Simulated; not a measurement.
# The 1T-HfS2 bilayer (AA) between two gates

Aim: screening and gap of the neutral 1T-HfS2 bilayer (AA) between oppositely charged gates.

Method: plane-wave DFT, PBE-D3(BJ), built-in PAW (set soft_1); PAW set soft_1, in the first sound run; inputs show where later runs differ.

Most raw output is cut from this account.

**1. Set-up**

The cell holds 6 atoms: 4 S and 2 Hf. Its edges and angles: a = 3.640 Å, b = 3.640 Å, c = 49.824 Å, α = 90.0°, β = 90.0°, γ = 120.0°. Regions: layer 1: 1T-HfS2, 3 atoms (2 S and 1 Hf); layer 2: 1T-HfS2, 3 atoms (2 S and 1 Hf). Vacuum lies along c.

**2. Relaxing the slab**

The starting cell is a guess, so the in-plane lattice and the atoms are relaxed first, with the slab cut off from its images along the normal.

The input, input.yaml:

```yaml
crystal:
  lattice:
    - [3.64, 0.0, 0.0]
    - [-1.82, 3.1523324698, 0.0]
    - [0.0, 0.0, 49.824318383]
  atoms:
    - { symbol: S, position: [0.6666666667, 0.3333333333, 0.4054245127] }
    - { symbol: Hf, position: [0.0, 0.0, 0.437659366] }
    - { symbol: S, position: [0.3333333333, 0.6666666667, 0.4698942194] }
    - { symbol: S, position: [0.6666666667, 0.3333333333, 0.5301057806] }
    - { symbol: Hf, position: [0.0, 0.0, 0.562340634] }
    - { symbol: S, position: [0.3333333333, 0.6666666667, 0.5945754873] }
  periodic: [true, true, false]
kpoints:
  mp_grid: { grid: [12, 12, 1] }
hamiltonian:
  xc: pbe
  dispersion: d3bj
  pseudopotentials: { kind: paw, paw: { folder: soft_1 } }
scf:
  occupations: { method: fermi_dirac, width: 0.05 }
  convergence: { dr2_threshold: 1.0e-09 }
relax:
  f_tol: 0.004
  max_steps: 90
  cell: {}
output:
  write_potential: true
  write_density: true
  volumetric_format: npy
```

The run is started by

```console
> dft run input.yaml --threads 4 --pin off --max-ram 8192MiB --backend cpu --events-out ev --progress --plain --runs-dir out
```

Run time: 67 s. Hardware: 4 threads of Intel Xeon Platinum 8375C at 2.90GHz (Ice Lake), shared host; peak memory 1.3 GiB.

Relaxation path:

```tsv
step	energy less that of the first step (eV)	largest force component (eV/Å)	volume (Å³)
1	0.0000	1.7515	571.71
2	-0.5306	0.5727	564.61
3	-0.6011	0.0597	564.59
4	-0.5938	0.0983	562.53
5	-0.6050	0.0140	563.06
6	-0.6053	0.0014	562.88
7*	-0.6049	0.0014	562.88
```

Relaxation steps marked * repeat the geometry before them on a plane-wave basis chosen anew for their cell, so energy and pressure can jump there. Relaxation step 4 was tried and not accepted.

Forces are held to the 12 operations that the run works with; a distortion that breaks them can't arise in this run.

```tsv
cell as run	before	after	change
a (Å)	3.640	3.612	-0.8 %
b (Å)	3.640	3.612	-0.8 %
```

The atoms that moved most (Å, along periodic axes as changes of fractional coordinates times the final cell, across vacuum about the mean position):

```tsv
atom	dx	dy	dz	length
S6	0.000	0.000	-0.357	0.357
S1	0.000	0.000	0.357	0.357
Hf2	0.000	0.000	0.209	0.209
Hf5	0.000	0.000	-0.209	0.209
S4	0.000	0.000	-0.058	0.058
S3	0.000	0.000	0.058	0.058
```

Final coordinates:

```xyz
6
Lattice="3.6118 0.0000 0.0000 -1.8059 3.1279 0.0000 0.0000 0.0000 49.8243" Properties=species:S:1:pos:R:3
S     1.8059    1.0426   20.5573
Hf    0.0000    0.0000   22.0154
S     0.0000    2.0853   23.4704
S     1.8059    1.0426   26.3539
Hf    0.0000    0.0000   27.8089
S     0.0000    2.0853   29.2670
```

The lattice constant a goes from 3.640 to 3.612 Å.

**3. Gated layer, displacement field 0**

The slab is cut off from its images along the normal. Two sheets of opposite charge stand for the gates, so the stack stays neutral in a displacement field; barriers ahead of the sheets keep electrons from leaking to them. The uncharged case sets the zero.

The cell differs from the one that the last finished run ended in (c 49.824 → 48.110 Å).

The input, input.yaml:

```yaml
crystal:
  lattice:
    - [3.6117701218, 0.0, 0.0]
    - [-1.8058850609, 3.1278846781, 0.0]
    - [0.0, 0.0, 48.1097687458]
  atoms:
    - { symbol: S, position: [0.6666666667, 0.3333333333, 0.4094802472] }
    - { symbol: Hf, position: [0.0, 0.0, 0.4397887068] }
    - { symbol: S, position: [0.3333333333, 0.6666666667, 0.4700328987] }
    - { symbol: S, position: [0.6666666667, 0.3333333333, 0.5299671013] }
    - { symbol: Hf, position: [0.0, 0.0, 0.5602112932] }
    - { symbol: S, position: [0.3333333333, 0.6666666667, 0.5905197528] }
  periodic: [true, true, false]
  symmetry: { detect: true }
kpoints:
  mp_grid: { grid: [24, 24, 1] }
  band_path:
    path: [[0, 0, 0], [0.5, 0, 0], [0.33333333, 0.33333333, 0], [0, 0, 0]]
    npoints: 16
hamiltonian:
  xc: pbe
  dispersion: d3bj
  pseudopotentials: { kind: paw, paw: { folder: soft_1 } }
scf:
  occupations: { method: fermi_dirac, width: 0.02585 }
  convergence: { dr2_threshold: 1.0e-10 }
output:
  forces: true
  eigenvalues: true
  dos: { projected: true, e_range: [-3, 3], de: 0.01 }
  write_potential: true
  write_density: true
  volumetric_format: npy
  elf: true
external_charges:
  - { charge: 0, barrier: 10, axis: 3, height: 31.91, sigma: 0.25 }
  - { charge: 0, barrier: 10, axis: 3, height: 16.2, sigma: 0.25 }
```

The job ended after 64 s (4 threads; peak memory 1.8 GiB; 4.2 min of CPU time).

This step gave:

| Item | Value |
| --- | --- |
| gap on the k-mesh | 1.126 eV |
| gap along the path | 1.126 eV |
| smallest direct gap along the path | 2.008 eV |
| gap, the smaller of path and mesh | 1.126 eV |
| potential beyond the upper barrier and gate, less the barrier, from the Fermi level | 5.750 eV |

Running mean over a fixed 2.5 Å (it still follows the layers) of the planar mean; beyond a gate it holds the 10 eV model barrier. The electron's electrostatic potential energy less the Fermi level by z:

z (Å), electron's electrostatic potential energy less the Fermi level (eV) and a bar from the least value:
```
        4       15.8 ##############################
        6       15.8 ##############################
        8       15.8 ##############################
       10       15.8 ##############################
       12       15.8 ##############################
       14       15.8 ##############################
       16       11.5 ########################
       18        4.5 ###############
       20       -5.3 ##
       22       -6.8 
       24        1.2 ###########
       26       -6.3 #
       28       -5.9 #
       30        4.1 ###############
       32       11.1 ########################
       34       15.8 ##############################
       36       15.8 ##############################
       38       15.8 ##############################
       40       15.8 ##############################
       42       15.8 ##############################
       44       15.8 ##############################
```

The density of states has structure finer than the step of the table below, so its rows give means over 0.2 eV, whole bins alone (the curve runs from -3 to 2.56 eV). Peaks (eV: height): -2.94: 19.8, -2.71: 14.6, -2.47: 7.22, -1.63: 8.43, -1.27: 7.58, -0.79: 9.57, 1.53: 5.99.

Table of density of states by energy, zero at the Fermi level of the run, which the smearing sets inside the gap; means over each step:

```tsv
energy (eV)	density of states (states/eV a cell)
-2.8	9.23
-2.6	5.36
-2.4	4.23
-2.2	4.73
-2.0	5.36
-1.8	6.21
-1.6	6.61
-1.4	4.41
-1.2	3.64
-1.0	2.12
-0.8	2.49
-0.6	0.292
-0.4	0
-0.2	0
0.0	0
0.2	0
0.4	0
0.6	0.708
0.8	2.18
1.0	2.38
1.2	2.67
1.4	3.41
1.6	4.58
1.8	3.11
2.0	3.05
2.2	2.76
2.4	2.64
```

Projected DOS per atom over height of the atomic layer and energy from the Fermi level. Layers: S Hf S S Hf S from below.

Ten even steps from '_' (0.00 states/eV) to '@' (1.89 states/eV), each cell a mean:
```
__++____++__
__++____++__
__++____++__
__##____##__
__%%____%%__
__++____++__
__==____==__
__::____::__
____________
____________
____________
____________
____________
--__::::__--
::__::::__::
++__++++__++
##..####..##
**..****..**
**..++++..**
--..====..--
##--****--##
@@##@@@@##@@
```
Columns: height of the atomic layer (Å) from 19.7 to 28.4 (not evenly spaced); rows upwards: energy from the Fermi level (eV) from -2.98 to 2.57.

The electronic bands at the labelled points (eV, zero at the Fermi level of the run, which the smearing sets inside the gap):

```tsv
point	band 35	band 36	band 37	band 38	band 39	band 40	band 41	band 42
Γ	-0.63	-0.63	-0.55	-0.55	1.47	1.47	1.49	1.49
halfway	-1.55	-1.43	-1.33	-0.98	1.03	1.07	2.75	2.79
M	-2.20	-1.72	-1.61	-1.56	0.58	0.65	3.60	3.61
halfway	-2.65	-2.41	-2.10	-1.83	1.41	1.56	3.34	3.36
K	-2.59	-2.39	-2.39	-2.26	2.20	2.31	2.92	2.92
halfway	-2.19	-2.16	-1.27	-1.14	1.74	1.85	1.99	2.17
Γ	-0.63	-0.63	-0.55	-0.55	1.47	1.47	1.49	1.49
```

Valence density in the ca plane at fractional y = 0.000, with atoms of Hf within 0.2 Å of it. It is the smooth field of the valence electrons, not physical close to the nuclei.

Ten steps, logarithmic in the rise over the least value, from '0' (0 e/Å³) to '9' (46 e/Å³), each cell a mean:
```
00000000000000000000013797310000000001479731
00000000000000000000001343100000000000144310
00000000000000000000011111110000000001111111
00000000000000000001110000111100000111000011
00000000000000000001111000111100000111100011
00000000000000000000110000111000000011000011
00000000000000000000001222100000000000122210
00000000000000000000002575200000000001267520
00000000000000000000014898410000000001489841
```
Columns run along c (16.0 Å, from fractional 0.26 to 0.59 of the cell), rows up along a (3.6 Å). Atoms in or near the plane, at fractional coordinates: Hf at (0.44, 0.00), Hf at (0.56, 0.00).

Electrostatic potential energy in the ca plane at fractional y = 0.000, with atoms of Hf within 0.2 Å of it. With pseudopotentials it is smooth inside the atoms' cores, unlike the true potential.

Ten even steps from '0' (-38 eV) to '9' (10 eV), each cell a mean:
```
99999999999877777777640010046777777764001014
99999999999877777777653001356777777765300135
99999999999877777777665444566777777766544456
99999999999877777776666666666677777666666666
99999999999877777776666666666677777666666666
99999999999877777777666656666777777666665666
99999999999877777777664323566777777766432356
99999999999877777777651000256777777765100025
99999999999877777777640020046777777764002004
```
Columns run along c (16.0 Å, from fractional 0.26 to 0.59 of the cell; values clipped at the 3rd and 97th percentile), rows up along a (3.6 Å). Atoms in or near the plane, at fractional coordinates: Hf at (0.44, 0.00), Hf at (0.56, 0.00).

ELF in the ca plane at fractional y = 0.000, with atoms of Hf within 0.2 Å of it. It is the smooth field of the valence electrons, not physical close to the nuclei.

Values, 5 rows by 16 columns, each cell a mean:
```
0.00 0.00 0.00 0.00 0.00 0.01 0.08 0.16 0.64 0.52 0.15 0.03 0.09 0.19 0.73 0.39
0.00 0.00 0.00 0.00 0.00 0.07 0.44 0.64 0.25 0.32 0.65 0.18 0.41 0.58 0.21 0.40
0.00 0.00 0.00 0.00 0.00 0.13 0.61 0.77 0.38 0.50 0.77 0.25 0.53 0.75 0.30 0.61
0.00 0.00 0.00 0.00 0.00 0.04 0.33 0.51 0.29 0.30 0.53 0.13 0.32 0.46 0.29 0.33
0.00 0.00 0.00 0.00 0.00 0.00 0.04 0.11 0.73 0.59 0.09 0.02 0.05 0.17 0.80 0.44
```
Columns run along c (16.0 Å, from fractional 0.26 to 0.59 of the cell), rows up along a (3.6 Å). Atoms in or near the plane, at fractional coordinates: Hf at (0.44, 0.00), Hf at (0.56, 0.00).

The gap, the smaller of path and mesh, is 1.126 eV.

**4. Gated layer, displacement field 0.905 V/nm**

Changes to input.yaml since step 3:

```diff
@@ -29,3 +29,2 @@
   eigenvalues: true
-  dos: { projected: true, e_range: [-3, 3], de: 0.01 }
   write_potential: true
@@ -33,5 +32,6 @@
   volumetric_format: npy
-  elf: true
 external_charges:
   - { charge: 0, barrier: 10, axis: 3, height: 31.91, sigma: 0.25 }
+  - { charge: -0.005649, axis: 3, height: 33.41, sigma: 0.5 }
   - { charge: 0, barrier: 10, axis: 3, height: 16.2, sigma: 0.25 }
+  - { charge: 0.005649, axis: 3, height: 14.7, sigma: 0.5 }
```

It took 65 s on 4 threads; peak memory 1.6 GiB; 4.3 min of CPU time.

Numbers from this step:

| Item | Value |
| --- | --- |
| gap on the k-mesh | 1.082 eV |
| gap along the path | 1.082 eV |
| smallest direct gap along the path | 1.959 eV |
| gap, the smaller of path and mesh | 1.082 eV |
| potential beyond the upper barrier and gate, less the barrier, from the Fermi level | 6.170 eV |

Electronic bands along the path, in eV, zero at the Fermi level of the run, which the smearing sets inside the gap:

```tsv
point	band 35	band 36	band 37	band 38	band 39	band 40	band 41	band 42
Γ	-0.65	-0.65	-0.53	-0.53	1.43	1.43	1.53	1.53
halfway	-1.57	-1.41	-1.34	-0.97	1.00	1.10	2.72	2.82
M	-2.20	-1.73	-1.61	-1.55	0.56	0.68	3.56	3.65
halfway	-2.66	-2.40	-2.11	-1.82	1.39	1.57	3.30	3.34
K	-2.59	-2.40	-2.37	-2.26	2.18	2.32	2.90	2.92
halfway	-2.22	-2.13	-1.28	-1.12	1.72	1.86	1.99	2.19
Γ	-0.65	-0.65	-0.53	-0.53	1.43	1.43	1.53	1.53
```

The gap, the smaller of path and mesh, is 1.082 eV.

**5. Gated layer, displacement field 1.81 V/nm**

Changes to input.yaml since step 4:

```diff
@@ -34,4 +34,4 @@
   - { charge: 0, barrier: 10, axis: 3, height: 31.91, sigma: 0.25 }
-  - { charge: -0.005649, axis: 3, height: 33.41, sigma: 0.5 }
+  - { charge: -0.011297, axis: 3, height: 33.41, sigma: 0.5 }
   - { charge: 0, barrier: 10, axis: 3, height: 16.2, sigma: 0.25 }
-  - { charge: 0.005649, axis: 3, height: 14.7, sigma: 0.5 }
+  - { charge: 0.011297, axis: 3, height: 14.7, sigma: 0.5 }
```

Wall time 59 s (4 threads); peak memory 1.6 GiB.

The electronic bands at the labelled points (eV, zero at the Fermi level of the run, which the smearing sets inside the gap):

```tsv
point	band 35	band 36	band 37	band 38	band 39	band 40	band 41	band 42
Γ	-0.69	-0.69	-0.49	-0.49	1.39	1.39	1.58	1.58
halfway	-1.60	-1.38	-1.36	-0.95	0.96	1.15	2.68	2.87
M	-2.21	-1.76	-1.60	-1.52	0.51	0.72	3.51	3.61
halfway	-2.68	-2.38	-2.13	-1.80	1.36	1.60	3.26	3.30
K	-2.60	-2.38	-2.33	-2.24	2.14	2.36	2.88	2.90
halfway	-2.26	-2.08	-1.32	-1.09	1.69	1.88	1.98	2.21
Γ	-0.69	-0.69	-0.49	-0.49	1.39	1.39	1.58	1.58
```

The gap, the smaller of path and mesh, is 1.001 eV.

**6. Gated layer, displacement field 2.71 V/nm**

Changes to input.yaml since step 5:

```diff
@@ -34,4 +34,4 @@
   - { charge: 0, barrier: 10, axis: 3, height: 31.91, sigma: 0.25 }
-  - { charge: -0.011297, axis: 3, height: 33.41, sigma: 0.5 }
+  - { charge: -0.016946, axis: 3, height: 33.41, sigma: 0.5 }
   - { charge: 0, barrier: 10, axis: 3, height: 16.2, sigma: 0.25 }
-  - { charge: 0.011297, axis: 3, height: 14.7, sigma: 0.5 }
+  - { charge: 0.016946, axis: 3, height: 14.7, sigma: 0.5 }
```

Wall time 61 s (4 threads); peak memory 1.6 GiB.

The gap, the smaller of path and mesh, is 0.912 eV.

**7. Gated layer, displacement field 3.62 V/nm**

Changes to input.yaml since step 6:

```diff
@@ -29,2 +29,3 @@
   eigenvalues: true
+  dos: { projected: true, e_range: [-3, 3], de: 0.01 }
   write_potential: true
@@ -32,6 +33,7 @@
   volumetric_format: npy
+  elf: true
 external_charges:
   - { charge: 0, barrier: 10, axis: 3, height: 31.91, sigma: 0.25 }
-  - { charge: -0.016946, axis: 3, height: 33.41, sigma: 0.5 }
+  - { charge: -0.022594, axis: 3, height: 33.41, sigma: 0.5 }
   - { charge: 0, barrier: 10, axis: 3, height: 16.2, sigma: 0.25 }
-  - { charge: 0.016946, axis: 3, height: 14.7, sigma: 0.5 }
+  - { charge: 0.022594, axis: 3, height: 14.7, sigma: 0.5 }
```

It took 68 s on 4 threads; peak memory 1.8 GiB; 4.4 min of CPU time.

The gap, the smaller of path and mesh, is 0.822 eV.

**8. Gated layer, displacement field -1.81 V/nm**

Changes to input.yaml since step 7:

```diff
@@ -36,4 +36,4 @@
   - { charge: 0, barrier: 10, axis: 3, height: 31.91, sigma: 0.25 }
-  - { charge: -0.022594, axis: 3, height: 33.41, sigma: 0.5 }
+  - { charge: 0.011297, axis: 3, height: 33.41, sigma: 0.5 }
   - { charge: 0, barrier: 10, axis: 3, height: 16.2, sigma: 0.25 }
-  - { charge: 0.022594, axis: 3, height: 14.7, sigma: 0.5 }
+  - { charge: -0.011297, axis: 3, height: 14.7, sigma: 0.5 }
```

The job ended after 63 s (4 threads; peak memory 1.8 GiB).

(Continued in part 2 of 2.)

[Logs are printed without paths, hosts, clocks, repeated set-up lines and the standing remarks that a program may print on its own settings, such as how far it seeks lower states.]

[Hosts, paths, dates, database ids (printed as entryN), source tags and the programs' standing remarks are cut or masked in the printed files.]

[Maps of the electrostatic potential energy from the program leave out the sawtooth potential of an applied field or a dipole correction, so their vacuum need not be flat; planar profiles and work functions include it.]
